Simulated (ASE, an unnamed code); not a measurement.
**Energy and forces of random rock-salt alloy of CaS and PbS (64 atoms)**

Aim: energy, forces and density of states of random rock-salt alloy of CaS and PbS (64 atoms) at a fixed geometry.

Method: Kohn-Sham DFT, PBE, PAW (set soft_2), plane waves, in the unnamed code.

## 1. Set-up

The cell holds 64 atoms: 24 Ca, 32 S and 8 Pb. Cell: a = 11.503 Å, b = 11.503 Å, c = 11.503 Å, α = 90.0°, β = 90.0°, γ = 90.0°. It derives from CaS (rock-salt) and PbS, repeated 2×2×2. Rock-salt CaS, 2 x 2 x 2 conventional cells, 8 of 32 Ca sites given to Pb at random (x = 0.250), lattice by Vegard's rule (a = 5.752 Å); not relaxed, displaced by a Gaussian of 0.02 Å.

Before any run, some limits are plain. The host structure and its lattice constant were typed by rule, without a check against the phase diagram. The Brillouin zone is sampled at Γ only, in a cell whose shortest periodic width is 12 Å. The levels lack spin–orbit coupling, which is large for the heavy elements here.

## 2. Plane-wave single point

The electrons are solved once, with the atoms held.

Input file input.yaml:

```yaml
crystal:
  lattice:
    - [11.503, 0.0, 0.0]
    - [0.0, 11.503, 0.0]
    - [0.0, 0.0, 11.503]
  atoms:
    - { symbol: Ca, position: [0.00096, 0.00458, 0.00048] }
    - { symbol: S, position: [0.25057, 0.00289, 0.99925] }
    - { symbol: Pb, position: [0.9997, 0.25123, 0.24903] }
    - { symbol: S, position: [0.25231, 0.24831, 0.24741] }
    - { symbol: Ca, position: [0.24917, 0.99898, 0.25242] }
    - { symbol: S, position: [0.99996, 0.99994, 0.24783] }
    - { symbol: Ca, position: [0.24804, 0.24855, 0.00027] }
    - { symbol: S, position: [0.00121, 0.24888, 0.00083] }
    - { symbol: Pb, position: [0.00229, 0.00012, 0.49935] }
    - { symbol: S, position: [0.24721, 0.99748, 0.49757] }
    - { symbol: Ca, position: [0.9984, 0.24933, 0.75013] }
    - { symbol: S, position: [0.24641, 0.24995, 0.74901] }
    - { symbol: Ca, position: [0.25041, 0.00165, 0.74648] }
    - { symbol: S, position: [0.99887, 0.99973, 0.74991] }
    - { symbol: Pb, position: [0.25172, 0.25072, 0.50043] }
    - { symbol: S, position: [0.00104, 0.25008, 0.50122] }
    - { symbol: Ca, position: [0.00042, 0.49684, 0.0013] }
    - { symbol: S, position: [0.24843, 0.50145, 0.99699] }
    - { symbol: Ca, position: [0.99688, 0.74817, 0.25052] }
    - { symbol: S, position: [0.25248, 0.74835, 0.25108] }
    - { symbol: Ca, position: [0.24894, 0.49908, 0.25163] }
    - { symbol: S, position: [0.00387, 0.4995, 0.2518] }
    - { symbol: Pb, position: [0.25042, 0.75164, 0.99924] }
    - { symbol: S, position: [0.99944, 0.75404, 0.00068] }
    - { symbol: Pb, position: [0.99778, 0.49968, 0.49693] }
    - { symbol: S, position: [0.25475, 0.49898, 0.50016] }
    - { symbol: Ca, position: [0.99893, 0.74961, 0.7523] }
    - { symbol: S, position: [0.24689, 0.75099, 0.7495] }
    - { symbol: Ca, position: [0.25065, 0.49863, 0.75006] }
    - { symbol: S, position: [0.99834, 0.49714, 0.74818] }
    - { symbol: Ca, position: [0.25008, 0.75086, 0.49926] }
    - { symbol: S, position: [0.9998, 0.75027, 0.50004] }
    - { symbol: Ca, position: [0.50175, 0.00125, 0.99953] }
    - { symbol: S, position: [0.74805, 0.99878, 0.99983] }
    - { symbol: Pb, position: [0.49901, 0.24822, 0.25107] }
    - { symbol: S, position: [0.74997, 0.25116, 0.24881] }
    - { symbol: Ca, position: [0.74788, 0.00061, 0.25098] }
    - { symbol: S, position: [0.50004, 0.00102, 0.24817] }
    - { symbol: Ca, position: [0.74861, 0.2499, 0.00124] }
    - { symbol: S, position: [0.49837, 0.25109, 0.00213] }
    - { symbol: Ca, position: [0.50017, 0.99891, 0.49738] }
    - { symbol: S, position: [0.75149, 0.99784, 0.50091] }
    - { symbol: Ca, position: [0.49895, 0.24863, 0.75128] }
    - { symbol: S, position: [0.75262, 0.25098, 0.752] }
    - { symbol: Ca, position: [0.74821, 0.00071, 0.75106] }
    - { symbol: S, position: [0.5003, 0.00047, 0.74826] }
    - { symbol: Ca, position: [0.74791, 0.25117, 0.49953] }
    - { symbol: S, position: [0.49785, 0.25045, 0.4988] }
    - { symbol: Ca, position: [0.50131, 0.49789, 0.99861] }
    - { symbol: S, position: [0.75094, 0.4999, 0.00088] }
    - { symbol: Ca, position: [0.50133, 0.75022, 0.25211] }
    - { symbol: S, position: [0.74849, 0.74964, 0.2486] }
    - { symbol: Pb, position: [0.74815, 0.49688, 0.24976] }
    - { symbol: S, position: [0.49615, 0.50336, 0.24813] }
    - { symbol: Ca, position: [0.75376, 0.74828, 0.00298] }
    - { symbol: S, position: [0.49885, 0.75058, 0.00218] }
    - { symbol: Ca, position: [0.49972, 0.50083, 0.50088] }
    - { symbol: S, position: [0.75205, 0.49922, 0.49936] }
    - { symbol: Ca, position: [0.50236, 0.74969, 0.74988] }
    - { symbol: S, position: [0.75101, 0.74823, 0.74939] }
    - { symbol: Pb, position: [0.75252, 0.49989, 0.74778] }
    - { symbol: S, position: [0.50095, 0.50061, 0.74788] }
    - { symbol: Ca, position: [0.74894, 0.75226, 0.49997] }
    - { symbol: S, position: [0.50125, 0.74731, 0.50004] }
kpoints:
  mp_grid: { grid: [1, 1, 1] }
hamiltonian:
  xc: pbe
scf:
  occupations: { method: fermi_dirac, width: 0.025 }
output:
  forces: true
  stress: true
  populations: true
  dos:
    method: { smearing: { sigma: 0.08 } }
    de: 0.1
    projected: { site_lists: { Ca: [Ca], Pb: [Pb], S: [S] } }
  eigenvalues: true
  write_density: true
  write_potential: true
  volumetric_format: npy
```

Command:

```bash
$ dft run input.yaml --threads 8 --pin off --max-ram 15872MiB --backend cpu --events-out ev --progress --plain --runs-dir out
```

Numbers of over 12 decimals in the logs are rounded to 6 here.

The log of the run:

```text
Engine: dft, aarch64-unknown-linux-gnu
Pseudopotentials: kind: paw
Pseudopotential: Ca, paw, valence charge 10, recommended cutoff 420 eV (normal), Ca.paw
Pseudopotential: S, paw, valence charge 6, recommended cutoff 420 eV (normal), S.paw
Pseudopotential: Pb, paw, valence charge 14, recommended cutoff 420 eV (normal), Pb.paw
Functional definition: PBE
  parameter kappa = 0.804
  parameter beta = 0.066725
  exchange = pbe_x(kappa = kappa, mu = beta*pi^2/3)
  correlation = pbe_c(beta = beta)
Crystal: 64 atoms, lattice volume = 1522.066 Å³
Basis set: ecut = 420 eV, 29711 PW (Γ), exchange–correlation on 160×160×160 points (8 copies of the dense FFT grid, shifted against one another)
Bands: 336, of which v1, the nominal top of the filled ones, is band 272 counted from 1 (271 counted from 0)
Symmetry: 1 space group operations
Space group: P1 (ITA 1), of the structure as read, at distance tolerance 1.2e-4 Å
k-points: 1
Non-local potential: Ca, projectors of the file, l = 0: 3, l = 1: 2, l = 2: 2
Non-local potential: S, projectors of the file, l = 0: 2, l = 1: 2, l = 2: 2
Non-local potential: Pb, projectors of the file, l = 0: 2, l = 1: 2, l = 2: 2, l = 3: 2
PAW form: soft (Blöchl's): semilocal exchange-correlation on the pseudo side does not see the compensation charge
PAW one-centre angular grid: Ca, 110 points (default); XC on 64 Gauss nodes
PAW one-centre angular grid: S, 110 points (default); XC on 64 Gauss nodes
PAW one-centre angular grid: Pb, 590 points (default); XC on 64 Gauss nodes
Initial density: superposition of atomic densities (neutral atoms: chi_scale 0, normalization atom), corrected by the library's trained network
Initial wavefunctions: pseudopotential atomic-orbital guess
Functional: x = pbe(κ = 0.804, μ = 0.219515), c = pbe(β = 0.066725)
SCF iter   1: F=—  HF=-167831.947088 eV  |F-HF|=—  |Δ(HF+E_count)|=         —  Δρ=3.23e-3  dr2=1.96e-1  ethr=1.77e-3  ⟨swp⟩=13.0  Hψ=1994  notcnv=0  defer=4
preconditioner: auto → Resta (q_TF=auto, 2.298 Å⁻¹)  ε∞=3.6  [insulator: Δε(μ)=1.963 eV  Ē_g=11.107 eV  σ=0.025 eV  W_gap=1.00  n_scr=304 (ndim 8)  ℏωp=17.9 eV  f_vac=0.000  D(μ)=0.00/eV (n_scr^D=0)  ε∞_Penn≈3.6]
SCF iter   2: F=—  HF=-167831.922417 eV  |F-HF|=—  |Δ(HF+E_count)|=   2.47e-2  Δρ=1.63e-3  dr2=3.70e-2  ethr=3.60e-5  ⟨swp⟩=3.0  Hψ=531  notcnv=0  defer=58
SCF iter   3: F=—  HF=-167831.919858 eV  |F-HF|=—  |Δ(HF+E_count)|=   2.56e-3  Δρ=4.53e-4  dr2=3.47e-3  ethr=6.80e-6  ⟨swp⟩=2.0  Hψ=380  notcnv=0  defer=58
SCF iter   4: F=—  HF=-167831.920050 eV  |F-HF|=—  |Δ(HF+E_count)|=   1.92e-4  Δρ=9.10e-5  dr2=2.27e-4  ethr=6.37e-7  ⟨swp⟩=2.0  Hψ=454  notcnv=0  defer=58
SCF iter   5: F=—  HF=-167831.920053 eV  |F-HF|=—  |Δ(HF+E_count)|=   2.24e-6  Δρ=3.27e-5  dr2=2.00e-5  ethr=4.17e-8  ⟨swp⟩=3.0  Hψ=453  notcnv=0  defer=58
SCF iter   6: F=—  HF=-167831.924134 eV  |F-HF|=—  |Δ(HF+E_count)|=   4.08e-3  Δρ=9.78e-6  dr2=2.46e-6  ethr=3.67e-9  ⟨swp⟩=3.0  Hψ=551  notcnv=0  defer=58
SCF iter   7: F=—  HF=-167831.924135 eV  |F-HF|=—  |Δ(HF+E_count)|=   7.74e-7  Δρ=3.26e-6  dr2=1.62e-7  ethr=4.52e-10  ⟨swp⟩=3.0  Hψ=453  notcnv=0  defer=58
SCF iter   8: F=-167831.924135 eV  HF=-167831.924135 eV  |F-HF|=6.98e-9  |Δ(HF+E_count)|=   1.88e-7  Δρ=8.74e-7  dr2=2.11e-8  ethr=1.84e-11  ⟨swp⟩=19.0  Hψ=2872  notcnv=0
SCF 1 converged in 8 iterations: F = -167831.924135 eV  dr2 = 2.11e-8
  greatest PAW one-centre occupation: 0.995 electrons in one spin orbital (limit 2), on the Ca atom at site 6 (counted from 0), in its partial waves of l = 0
SCF converged after 8 iterations
Free energy (F): -167831.924135 eV
Harris-Foulkes:  -167831.924135 eV  (|F-HF|=6.98e-9)
Internal energy: -167831.924135 eV  (E = F + TS)
E sigma→0 (E₀):  -167831.924135 eV
Fermi energy:    8.116048 eV
--- Per-component energies (eV) ---
  E_band       = -3659.499332
  E_kinetic    = 12438.497943
  E_local      = -30051.965135  (includes V_loc(G=0)·N_el)
  E_nonlocal   = 5228.596386
  E_hartree    = 10551.500533
  E_xc         = -8221.102136
  E_vxc        = -8034.185699  (∫ρ·V_xc dr)
  E_paw        = -123031.189216  (= ΣΔE_a)
  E_vpaw       = -4343.441185  (= ΣTr[D̂ρ^β])
  E_aug_tail   = 0.000302  (compensation charges beyond the density's cutoff)
  E_ewald      = -34746.262813
  E_smearing   = -0.000000  (= −TS)
  E_closure    = 0.000000  (closes the sum)
  Σ components = -167831.924135   (vs F -167831.924135, Δ=0.00e0)
--- Forces (eV/Å), atoms counted from 1 ---
  atom   1  Ca    -0.03914149    -0.25546429    -0.04926024
  atom   2  S      0.03423366     0.46800267    -0.00174826
  atom   3  Pb     0.10179651    -0.19103072     0.17191806
  atom   4  S     -0.16334184     0.05813096    -0.46557831
  atom   5  Ca    -0.01042489     0.00405296    -0.23183974
  atom   6  S     -0.05835134    -0.46005423    -0.40081237
  atom   7  Ca     0.11317793     0.09866879     0.00463406
  atom   8  S     -0.15861126     0.13432138    -0.50796278
  atom   9  Pb    -0.22384182    -0.07794105     0.02150319
  atom  10  S      0.79520167    -0.42682756     0.08179972
  atom  11  Ca     0.06206712    -0.03272485    -0.09918379
  atom  12  S      0.18857578    -0.03752624     0.55850674
  atom  13  Ca    -0.07943244    -0.10688960     0.17251990
  atom  14  S      0.06376596     0.05177545     0.48074908
[...]
atom  63  Ca     0.14999583    -0.14025386    -0.00284623
  atom  64  S      0.00354919     0.18716138     0.06115563
  max |Σ_I F_I| component: 8.20e-5 eV/Å
--- Stress (GPa, compression-positive) ---
        2.000876      -0.003275      -0.004969
       -0.003275       2.032738       0.002030
       -0.004969       0.002030       2.017553
  P = ⅓ Tr σ = 2.0171 GPa (20.171 kbar)
--- Band table (eV) ---
  k-point 0: bands = ["-33.1093", "-33.0957", "-33.0934", "-33.0866", [... 320 levels ...], "11.5754", "11.5814", "11.6035", "11.6211", "11.6314", "11.6419", "11.6634", "11.6671", "11.6796", "11.7037", "11.7089", "11.7099"]
--- Löwdin populations: 64 sites ---
  site symbol       q [e]
     0     Ca      8.4389
     1      S      7.1437
     2     Pb     13.5335
[...]
63      S      7.3108
  spilling = 0.012866 (of n_electrons = 544.000000)
```

Run time: 13 s. Hardware: 8 threads of Arm Neoverse V1, shared host; peak memory 1.8 GiB; 94 s of CPU time.

Numbers from this run:

```
free energy                                      : -167831.9241 eV
free energy per atom                             : -2622.3738 eV/atom
SCF cycles                                       : 8
pressure                                         : 2.017 GPa
r.m.s. force component                           : 0.2621 eV/Å
longest force                                    : 1.013 eV/Å
Fermi energy                                     : 8.116 eV
gap (highest filled to lowest empty level) : 1.895 eV
spilling of the projection                       : 0.01287
```

Length of the force by element:

| element | coordination | atoms | mean length of the force (eV/Å) | spread | least | most |
| --- | --- | --- | --- | --- | --- | --- |
| Ca | all | 24 | 0.172 | 0.0493 | 0.0627 | 0.263 |
| Pb | all | 8 | 0.220 | 0.0786 | 0.0544 | 0.340 |
| S | all | 32 | 0.565 | 0.235 | 0.0749 | 1.01 |

States in the cell by windows of 1 eV, zero at the Fermi level; the larger projections on atomic orbitals stand beside the total:

| from (eV) | to (eV) | total | S p | Pb p | Pb s | S s |
| --- | --- | --- | --- | --- | --- | --- |
| -14 | -13 | 8.8 | 0.1 | 0.4 | 1.0 | 6.1 |
| -13 | -12 | 55.2 | 0.1 | 2.6 | 0.6 | 48.0 |
| -12 | -9 | 0.0 | 0.0 | 0.0 | 0.0 | 0.0 |
| -9 | -8 | 13.1 | 3.0 | 0.0 | 8.6 | 1.3 |
| -8 | -7 | 2.9 | 0.6 | 0.0 | 1.8 | 0.5 |
| -7 | -6 | 0.0 | 0.0 | 0.0 | 0.0 | 0.0 |
| -6 | -5 | 2.7 | 1.8 | 0.9 | 0.0 | 0.0 |
| -5 | -4 | 41.0 | 30.5 | 5.6 | 0.1 | 0.7 |
| -4 | -3 | 53.8 | 45.9 | 2.6 | 0.2 | 0.5 |
| -3 | -2 | 80.0 | 73.8 | 0.6 | 1.1 | 0.2 |
| -2 | -1 | 11.8 | 9.3 | 0.1 | 1.5 | 0.1 |
| -1 | 0 | 2.7 | 1.8 | 0.0 | 0.6 | 0.0 |
| 0 | 1 | 5.2 | 0.0 | 0.0 | 0.0 | 0.0 |
| 1 | 2 | 20.8 | 0.7 | 5.6 | 0.0 | 0.9 |
| 2 | 3 | 28.2 | 3.2 | 9.8 | 0.1 | 1.4 |

The curve was stored every 0.10 eV, coarse against its broadening of 0.08 eV, so these counts are rough.

Between -26 and -14 eV lie 224 more states.

The stored curve holds about 496 of the 544 electrons; the rest, give or take the few that broadening carries across the Fermi level, lie in deeper levels below its range.

The levels nearest the highest filled one (over half full), pooled over k-points and spins:

| level less the highest filled one (eV) | occupation |
| --- | --- |
| -0.990 | 2 |
| -0.949 | 2 |
| -0.514 | 2 |
| -0.0816 | 2 |
| -0.0522 | 2 |
| 0 | 2 |
| 1.90 | 0 |
| 1.90 | 0 |
| 1.91 | 0 |
| 2.26 | 0 |
| 2.30 | 0 |
| 2.32 | 0 |

Valence density in the ac plane at fractional y = 0.000, with atoms of Ca and S and Pb within 0.2 Å of it. It is the smooth field of the valence electrons, not physical close to the nuclei.

Ten steps, logarithmic in the rise over the least value, from '0' (0.05 × 1e0 e/Å³) to '9' (8.46 × 1e0 e/Å³), each cell a mean:
```
87522355454313688752245545421368
54201244543101355420124454310135
21000012221000112100001222100011
33200012210001233321001232000123
55421146753113455542125776311345
35531378985224543553137998522454
45431368985223554543136887412355
44310135642012445431013554101234
32100011210000122210001121000122
43210123331000122200012333210123
76422345553211467631134555421357
98632454454313689852245435532479
98632455454213688752235545432468
65321245543101356420123454311246
32100122221000112100001222100022
33210013320001233321001232000123
55421257763113455542125776311345
35531379985224543553137998522454
45431368874123554543136887412355
54310035541012445431013554101244
22100011110000122210001121000012
32000123332000123200012333200012
76311345554211467631134555421146
98522454355313689852245435431368
```
Columns run along a (11.5 Å), rows up along c (11.5 Å). Atoms in or near the plane, at fractional coordinates: Ca at (0.00, 0.00), S at (0.25, 0.00), Ca at (0.25, 0.25), S at (0.00, 0.25), Pb at (0.00, 0.50), S at (0.25, 0.50), Ca at (0.25, 0.75), S at (0.00, 0.75), Ca at (0.50, 0.00), S at (0.75, 0.00), Ca at (0.75, 0.25), S at (0.50, 0.25), Ca at (0.50, 0.50), S at (0.75, 0.50) and more.

Electrostatic potential energy in the ac plane at fractional y = 0.000, with atoms of Ca and S and Pb within 0.2 Å of it. With pseudopotentials it is smooth inside the atoms' cores, unlike the true potential.

Ten even steps from '_' (-50 eV) to '@' (10 eV), each cell a mean:
```
__::**%%@@@@++--====##@@@@%%++..__::**%%@@%%++--====##@@@@%%++..
**##%%@@@@@@%%##**##@@@@@@@@%%**++**%%@@@@@@%%##**%%@@@@@@@@%%**
@@@@@@@@@@@@@@@@@@@@@@@@@@@@@@@@@@@@@@@@@@@@@@@@@@@@@@@@@@@@@@@@
@@@@@@@@@@@@@@%%%%%%@@@@@@@@@@@@@@@@@@@@@@@@@@%%%%%%@@@@@@@@@@@@
==**%%@@@@%%##==--++%%@@@@@@##++==**%%@@@@%%**----++##@@@@@@##++
==--**@@@@%%--____..**%%@@%%==--==--**@@@@##--____..**%%@@%%====
--==##@@@@%%==____..**%%@@%%++--==--##@@@@%%==..__::**@@@@%%++--
**%%@@@@@@@@##**++**%%@@@@@@%%##**##@@@@@@@@%%****##%%@@@@@@%%##
@@@@@@@@@@@@@@@@@@@@@@@@@@@@@@@@@@@@@@@@@@@@@@@@@@@@@@@@@@@@@@@@
##%%@@@@@@@@@@@@@@@@@@@@@@@@@@%%%%%%@@@@@@@@@@@@@@@@@@@@@@@@%%%%
----**%%@@@@##++==**@@@@@@%%##==--++##@@@@@@##++==++%%@@@@%%++--
++----%%@@%%======--##@@@@##==____..**%%@@%%======--**@@@@**--==
==--==%%@@%%++--====##@@@@%%==____::**%%@@@@++----==##@@@@##----
==++##@@@@@@%%****##@@@@@@@@##**++**%%@@@@@@%%##**##@@@@@@@@##==
%%@@@@@@@@@@@@@@@@@@@@@@@@@@@@@@@@@@@@@@@@@@@@@@@@@@@@@@@@@@@@@@
@@@@@@@@@@@@%%%%%%%%@@@@@@@@@@@@@@@@@@@@@@@@@@%%%%%%@@@@@@@@@@@@
==**%%@@@@%%**----++##@@@@@@##++==**%%@@@@%%**----++##@@@@@@##++
==--**@@@@##--____..**%%@@%%==--==--**@@@@##--____..**%%@@%%==--
==--##@@@@%%==..__::**@@@@%%++--==--##@@@@%%==..__::**@@@@%%++--
**##@@@@@@@@%%****##%%@@@@@@%%##**##@@@@@@@@##****##%%@@@@@@%%##
@@@@@@@@@@@@@@@@@@@@@@@@@@@@@@@@@@@@@@@@@@@@@@@@@@@@@@@@@@@@@@@@
%%%%@@@@@@@@@@@@@@@@@@@@@@@@@@%%%%%%@@@@@@@@@@@@@@@@@@@@@@@@@@%%
--++##@@@@@@##++==**%%@@@@%%**==--++##@@@@@@##++==**%%@@@@%%**==
__..++%%@@%%======--**@@@@%%==____..++%%@@%%======--##@@@@##==__
```
Columns run along a (11.5 Å; values clipped at the 3rd and 97th percentile), rows up along c (11.5 Å). Atoms in or near the plane, at fractional coordinates: Ca at (0.00, 0.00), S at (0.25, 0.00), Ca at (0.25, 0.25), S at (0.00, 0.25), Pb at (0.00, 0.50), S at (0.25, 0.50), Ca at (0.25, 0.75), S at (0.00, 0.75), Ca at (0.50, 0.00), S at (0.75, 0.00), Ca at (0.75, 0.25), S at (0.50, 0.25), Ca at (0.50, 0.50), S at (0.75, 0.50) and more.

(Continued in part 2 of 2.)

[Logs are printed without paths, hosts, clocks, repeated set-up lines and the standing remarks that a program may print on its own settings, such as how far it seeks lower states.]

[Hosts, paths, dates, database ids (printed as entryN), source tags and the programs' standing remarks are cut or masked in the printed files.]
